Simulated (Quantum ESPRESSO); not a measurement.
# Easy axis of FePt (c/a = 1.262) with Quantum ESPRESSO

Which axis do the moments of FePt (c/a = 1.262) prefer, and by how much?

Calculated with Quantum ESPRESSO 7.5; PBE; plane waves with PseudoDojo 0.4.1 SR PBE standard potentials, then spin–orbit coupling on the fully relativistic files of the same set.

Report form: the programs' logs are mostly left out.

## 1. Starting point

Symmetry: P4/mmm, No. 123, tetragonal system. The conventional cell has a = 2.795 Å, b = 2.795 Å, c = 3.527 Å, α = 90.00°, β = 90.00°, γ = 90.00°. Nearest to Fe lie 8 Pt at 2.65 Å and 4 Fe at 2.79 Å. Nearest to Pt lie 8 Fe at 2.65 Å and 4 Pt at 2.79 Å. Farther neighbours are not listed.

The lattice constants were typed from memory of published values and not checked against a source; the cell is strained from them at fixed volume.

## 2. Collinear run on scalar-relativistic files

pw.in reads:

```
&CONTROL
  calculation = 'scf'
  prefix = 'pwscf'
  outdir = './tmp'
  pseudo_dir = './pseudo'
  disk_io = 'low'
/
&SYSTEM
  ibrav = 0
  celldm(1) = 8
  nat = 2
  ntyp = 2
  ecutwfc = 76
  nbnd = 26
  occupations = 'smearing'
  smearing = 'fd'
  degauss = 0.00367493
  nspin = 2
  starting_magnetization(1) = 0.175
  starting_magnetization(2) = 0
/
&ELECTRONS
  conv_thr = 4d-11
  electron_maxstep = 150
  mixing_beta = 0.3
/
ATOMIC_SPECIES
Fe     55.8450 Fe.upf
Pt    195.0840 Pt.upf
CELL_PARAMETERS alat
   0.6601132244601    0.0000000000000    0.0000000000000
   0.0000000000000    0.6601132244601    0.0000000000000
   0.0000000000000    0.0000000000000    0.8332156807123
ATOMIC_POSITIONS crystal
Fe      0.0000000000    0.0000000000    0.0000000000
Pt      0.5000000000    0.5000000000    0.5000000000
K_POINTS automatic
10 10 10 0 0 0
```

The run is started by

```sh
$ OMP_NUM_THREADS=1 mpirun -n 4 pw.x -nk 4 -in pw.in > pw.out
```

Run time: 63 s. Hardware: 4 MPI ranks of Arm Neoverse V1, shared host; peak memory 0.44 GiB.

Spin moment in the atom's sphere by atom:

```
atom  spin moment in the atom's sphere (μB)
 Fe1                                   3.06
 Pt2                                   0.45
```

This step gave:

```
smearing term TS       : 0.01150 eV
magnetization          : 3.459 μB
absolute magnetization : 3.625 μB
final state            : ferromagnetic
```

## 3. One pass along [001] on 10×10×10

Each pass runs in a folder of its own that holds a copy of a collinear save from that input. The collinear spin density is turned to the axis, and its potential is diagonalised once with spin–orbit coupling on fully relativistic PseudoDojo files; the sums over occupied states, with the smearing term, are then compared.

pass.in reads:

```
&CONTROL
  calculation = 'nscf'
  prefix = 'pwscf'
  outdir = './tmp'
  pseudo_dir = './pseudo_fr'
  disk_io = 'nowf'
/
&SYSTEM
  ibrav = 0
  celldm(1) = 8
  nat = 2
  ntyp = 2
  ecutwfc = 76
  nbnd = 48
  occupations = 'smearing'
  smearing = 'fd'
  degauss = 0.00367493
  noncolin = .true.
  lspinorb = .true.
  lforcet = .true.
  starting_magnetization(1) = 0.175
  angle1(1) = 0
  angle2(1) = 0
  starting_magnetization(2) = 0
  angle1(2) = 0
  angle2(2) = 0
/
&ELECTRONS
  conv_thr = 4d-11
  electron_maxstep = 150
  mixing_beta = 0.3
  startingpot = 'file'
  startingwfc = 'random'
  diago_thr_init = 1d-09
  diago_full_acc = .true.
/
ATOMIC_SPECIES
Fe     55.8450 Fe.upf
Pt    195.0840 Pt.upf
CELL_PARAMETERS alat
   0.6601132244601    0.0000000000000    0.0000000000000
   0.0000000000000    0.6601132244601    0.0000000000000
   0.0000000000000    0.0000000000000    0.8332156807123
ATOMIC_POSITIONS crystal
Fe      0.0000000000    0.0000000000    0.0000000000
Pt      0.5000000000    0.5000000000    0.5000000000
K_POINTS automatic
10 10 10 0 0 0
```

The run is started by

```sh
$ OMP_NUM_THREADS=1 mpirun -n 4 pw.x -nk 4 -in pass.in > pass.out
```

Wall time 94 s (4 MPI ranks); peak memory 0.28 GiB; 6.3 min of CPU time.

## 4. One pass along [100] on 10×10×10

Edit pass.in of step 3 so:

```diff
@@ -21,6 +21,6 @@
   starting_magnetization(1) = 0.175
-  angle1(1) = 0
+  angle1(1) = 90
   angle2(1) = 0
   starting_magnetization(2) = 0
-  angle1(2) = 0
+  angle1(2) = 90
   angle2(2) = 0
```

Wall time 2.6 min (4 MPI ranks); peak memory 0.28 GiB.

## 5. One pass along [001] on 14×14×14

Edit pass.in of step 4 so:

```diff
@@ -21,6 +21,6 @@
   starting_magnetization(1) = 0.175
-  angle1(1) = 90
+  angle1(1) = 0
   angle2(1) = 0
   starting_magnetization(2) = 0
-  angle1(2) = 90
+  angle1(2) = 0
   angle2(2) = 0
@@ -47,2 +47,2 @@
 K_POINTS automatic
-10 10 10 0 0 0
+14 14 14 0 0 0
```

Wall time 3.5 min (4 MPI ranks); peak memory 0.29 GiB.

## 6. One pass along [100] on 14×14×14

Edit pass.in of step 5 so:

```diff
@@ -21,6 +21,6 @@
   starting_magnetization(1) = 0.175
-  angle1(1) = 0
+  angle1(1) = 90
   angle2(1) = 0
   starting_magnetization(2) = 0
-  angle1(2) = 0
+  angle1(2) = 90
   angle2(2) = 0
```

The job ended after 6.2 min (4 MPI ranks; peak memory 0.29 GiB; 25 min of CPU time).

## 7. The smearing term

The sum of energies times occupations is what pw.x prints as eband (for fewer than 100 k points). With Fermi–Dirac smearing the quantity to compare holds −TS as well, computed here from the energies and weights in the run's XML file (meV a cell, from the first axis, mesh 14×14×14):

```
 axis  plain sum      −TS  free energy
[001]     0.0000   0.0000       0.0000
[100]     1.4521  -0.2476       1.2045
```

## 8. Anisotropy

A pass yields neither state nor moment: for the force theorem these columns are the collinear run's. Anisotropy, by row:

```
          way      mesh   axis          state  energy less the first axis' (meV a primitive cell)  largest spin moment (μB)  CPU time (s)
force theorem  10x10x10  [001]  ferromagnetic                                                   0                     3.062         377.2
force theorem  10x10x10  [100]  ferromagnetic                                              0.8855                     3.062         620.3
force theorem  14x14x14  [001]  ferromagnetic                                                   0                     3.062           843
force theorem  14x14x14  [100]  ferromagnetic                                               1.204                     3.062          1497
```

## 9. Summary of results

```json
{"state": "ferromagnetic", "largest spin moment": "3.06 μB", "easy axis of those tried, on this mesh": "[001]", "energy along [100] less [001] (force theorem)": "1.20 meV a primitive cell, 7.0 MJ/m³"}
```

In words: On 14×14×14, leaving out the smearing term would shift a difference by 0.25 meV, against 1.2 meV for the largest. On this mesh the moments prefer [001] among the axes tried. By the force theorem the difference for the second axis goes 0.89 meV on 10×10×10 and 1.2 meV on 14×14×14, so it has not settled with the mesh. Shape anisotropy is not included. The moments were started parallel in the primitive cell; if the crystal orders otherwise, its anisotropy is another. The cutoff lies under the 90 Ry that these files are usually run at.

[Logs and program files are shortened in this print: banners, set-up blocks, solver, clock and traceback lines can be left out without a mark of their own.]

[Logs are printed without paths, hosts, clocks, repeated set-up lines and the standing remarks that a program may print on its own settings, such as how far it seeks lower states.]

[Hosts, paths, dates, database ids (printed as entryN), source tags and the programs' standing remarks are cut or masked in the printed files.]

[Where a cell is said to come from a database of computed structures, the database is the Materials Project.]
